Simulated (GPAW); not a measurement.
## NiS2 (1T monolayer): changed settings of a GW run in GPAW

Aim: change inputs of a GW run on NiS2 (1T monolayer) and see what moves.

Calculated with GPAW 26.7.0; PBE and many-body steps on it, plane waves.

## (1) The starting structure

The cell holds 3 atoms: 1 Ni and 2 S. Its edges and angles: a = 3.354 Å, b = 3.354 Å, c = 13.800 Å, α = 90.0°, β = 90.0°, γ = 120.0°. Vacuum lies along c.

As a file:

```
Ni S
1.0
     3.35447    0.00000    0.00000
    -1.67724    2.90506    0.00000
     0.00000    0.00000   13.80000
Ni S
1 2
Direct
  0.00000 0.00000 0.50000
  0.33333 0.66667 0.58514
  0.66667 0.33333 0.41486
```

The structure was relaxed with PBE. The runs that relaxed it are not among those shown.

## (2) Base

This step: GPAW 26.7.0; G0W0 on PBE, plane waves, PAW.

G0W0 replaces the xc potential by the self-energy, built once from these orbitals. Only a window of levels is corrected, while the sums run over the empty bands that the input names.

Contents of run.py:

```python
import json
import numpy as np
from gpaw.mpi import world
from gpaw.response.g0w0 import G0W0

gw = G0W0('full.gpw',
    filename='gw',
    kpts=[0, 3],
    bands=(12, 16),
    ecut=24,
    nbands=35,
    truncation='2D',
    integrate_gamma='sphere',
    q0_correction=True,
    frequencies={'type': 'nonlinear', 'domega0': 0.15, 'omega2': 15.0},
    eta=0.1,
    nblocksmax=True)
gw.calculate()
res = {mode: {k: v for k, v in r.items() if k != 'sigma_eskwn'}
       for mode, r in gw.all_results.items()}

if world.rank == 0:
    with open('result.json', 'w') as f:
        json.dump(res, f, default=lambda x: x.tolist())
```

Started as:

```sh
mpirun -n 4 gpaw python run.py
```

Numbers of over 12 decimals in the logs are rounded to 6 here.

The program printed:

```text
Using integrator: PointIntegrator
NonLinearFrequencyDescriptor(from 0.000 to 82.862 eV, 169 points)
Nonperiodic BCs:  [False False  True]
Using integrator: PointIntegrator
NonLinearFrequencyDescriptor(from 0.000 to 82.862 eV, 169 points)
Nonperiodic BCs:  [False False  True]
Applying analytical 2D correction to W:
    Evaluating Gamma point contribution to W on a 17x17x1 grid
  ___  _ _ _
 |   || | | |
 | | || | | |
 |__ ||_____|
 |___|

BZ k-points: Symmetries present (total): 12

  [... matrices ...]
81 k-points: 9 x 9 x 1 Monkhorst-Pack grid
12 k-points in the irreducible part of the Brillouin zone
       k-points in crystal coordinates                weights
   0:     0.00000000    0.00000000    0.00000000          1/81
   1:     0.11111111    0.00000000    0.00000000          6/81
   2:     0.22222222   -0.11111111    0.00000000          6/81
   3:     0.22222222    0.00000000    0.00000000          6/81
   4:     0.33333333   -0.11111111    0.00000000         12/81
   5:     0.33333333    0.00000000    0.00000000          6/81
   6:     0.33333333    0.33333333    0.00000000          2/81
   7:     0.44444444   -0.22222222    0.00000000          6/81
   8:     0.44444444   -0.11111111    0.00000000         12/81
   9:     0.44444444    0.00000000    0.00000000          6/81
          ...
  11:     0.44444444    0.44444444    0.00000000          6/81

Distributing spins, k-points and bands (1 x 2 x 4) over 1 process
Number of blocks: 4

Quasi particle states:
k-points (IBZ indices): [0, 3]
Band range: (12, 16)
  [... matrices ...]
Computational parameters:
Plane wave cut-off: 24 eV
Number of bands: 35
Coulomb cutoff: 2D
Broadening: 0.1 eV

fxc modes: GW
Kernel: RPA
Using full-frequency real axis integration
Summing all q:

Calculating screened Coulomb potential
2D Coulomb truncation
NonLinearFrequencyDescriptor(from 0.000 to 82.862 eV, 169 points)
Removing empty qpoint cache files...

Calculating chi0 body with:
    Ground state adapter containing:
    Number of spins: 1
    Number of kpoints: 81
    Number of irreducible kpoints: 12
    Number of completely occupied states: 14
    Number of partially occupied states: 14
    Occupied states memory: 6.8359375 M / cpu

    Linear response parametrization:
    q_c: [0.0, 0.0, 0.0]
    Number of frequency points: 169
    Planewave cutoff: 24.0
    Number of bands: 35
    Number of planewaves: 41
    Broadening (eta): 0.1
    comm.size: 4
    kncomm.size: 1
    blockcomm.size: 4

    Memory estimate of potentially large arrays:
        chi0_wGG: 1.083714 M / cpu
Integrating chi0 body.

Symmetries of q_c:
    Direct symmetries (Uq -> q): 12
    Indirect symmetries (TUq -> q): 0
In total 12 allowed symmetries.

  [... matrices ...]
12 groups of equivalent kpoints. 85.185185% reduction.

Integral kind: spectral function
Integrating chi0 head and wings.

Symmetries of q_c:
    Direct symmetries (Uq -> q): 12
    Indirect symmetries (TUq -> q): 0
In total 12 allowed symmetries.

  [... matrices ...]
12 groups of equivalent kpoints. 85.185185% reduction.

Integral kind: spectral function wings

Calculating chi0 body with:
    Ground state adapter containing:
    Number of spins: 1
    Number of kpoints: 81
    Number of irreducible kpoints: 12
    Number of completely occupied states: 14
    Number of partially occupied states: 14
    Occupied states memory: 6.8359375 M / cpu

[... the further q-points ...]

Results:
f:      Occupation numbers
eps:     KS-eigenvalues [eV]
vxc:     KS vxc [eV]
exx:     Exact exchange [eV]
sigma:   Self-energies [eV]
dsigma:  Self-energy derivatives
Z:       Renormalization factors
qp:      QP-energies [eV]

k-point 0 (0): (0.000, 0.000, 0.000)                GW
band       f     eps     vxc     exx   sigma  dsigma       Z      qp
                                                                   GW
  12   1.000  -1.481 -16.492 -17.935   2.133  -0.482   0.675  -1.015
  13   1.000  -1.481 -16.492 -17.935   2.133  -0.482   0.675  -1.015
  14   0.000   0.425 -25.188 -21.939  -1.635  -0.640   0.610   1.409
  15   0.000   0.425 -25.188 -21.939  -1.635  -0.640   0.610   1.409

k-point 1 (3): (0.222, 0.000, 0.000)                GW
band       f     eps     vxc     exx   sigma  dsigma       Z      qp
                                                                   GW
  12   1.000  -2.078 -21.624 -25.008   3.378  -0.527   0.655  -2.082
  13   1.000  -1.817 -16.075 -17.891   2.284  -0.520   0.658  -1.510
  14   0.000  -0.860 -24.894 -22.185  -1.282  -0.518   0.659   0.081
  15   0.000   0.239 -23.639 -19.879  -1.965  -0.604   0.624   1.358
```

The job ended after 52 s (4 MPI ranks of Arm Neoverse V1, shared host; peak memory 2 GiB; 3.4 min of CPU time).

Numbers from this step:

```yaml
g0w0_gap_on_the_points_computed: 1.096 eV
least_direct_g0w0_gap_on_the_computed_points: 1.591 eV
z_at_the_valence_top: 0.6748
z_at_the_conduction_bottom: 0.6588
starting_gap_on_the_mesh: 0.6211 eV
k_of_the_valence_top: 0, 0, 0
k_of_the_conduction_bottom: 0.2222, 0, 0
```

The gap on the mesh goes from 0.62 eV to 1.10 eV, a correction of +0.48 eV.

## (3) Point off the mesh

Edit run.py of step 2 so:

```diff
@@ -7,6 +7,6 @@
     filename='gw',
-    kpts=[0, 3],
+    kpts=[[0.137, 0.291, 0]],
     bands=(12, 16),
-    ecut=24,
-    nbands=35,
+    ecut=32,
+    nbands=55,
     truncation='2D',
```

Started as:

```sh
mpirun -n 4 gpaw python run.py
```

The program printed:

```text

--- the script ended with ---
ValueError: Could not find k-point: [0.137, 0.291, 0]
```

Run time: 13 s. Hardware: 4 MPI ranks; peak memory 0.7 GiB.

The run stopped with an error after 13 s.

The program's words: ValueError: Could not find k-point: [0.137, 0.291, 0]

The fault put into this input: point off the mesh.

## (4) Side by side

Times are wall times on 4 MPI ranks of Arm Neoverse V1, shared host, good to a factor of about two.

```tsv
run	mesh	bands	screening cutoff (eV)	DFT gap (eV)	gap on the mesh (eV)	direct (eV)	time
base	9×9×1	35	24	0.621	1.096	1.591	52 s
```

## (5) What came out

```
base         : 1.096 eV
known limits : not at the basis limit; no spin polarisation; d states lean on the start
```

Bands and cutoff are finite, so the gap is not at the basis limit. The miss can reach some tenths of an eV and take either sign; the mesh is an error of its own. These stock PAW sets were not made for GW. In the G0W0 run levels were corrected at 2 k points alone, so a gap called «on the mesh» is the least over those, and an edge elsewhere would be missed. Mesh or cutoff lie under what a gap needs, so these runs test behaviour and cost; their gaps are not to be quoted. The runs have no spin polarisation. For a closed low-spin shell that is the natural state; where a d or f shell is open it is a constraint, and the gap is then not the crystal's own. With d states at the gap, one-shot GW leans hard on its start.

[Paths, hosts, dates, memory and timing lines, banners, echoed tables and standing remarks are left out of the program output.]

[Logs are printed without paths, hosts, clocks, repeated set-up lines and the standing remarks that a program may print on its own settings, such as how far it seeks lower states.]

[Runs of the session that timed out or met a known fault of the program may be left out.]

[Hosts, paths, dates, database ids (printed as entryN), source tags and the programs' standing remarks are cut or masked in the printed files.]
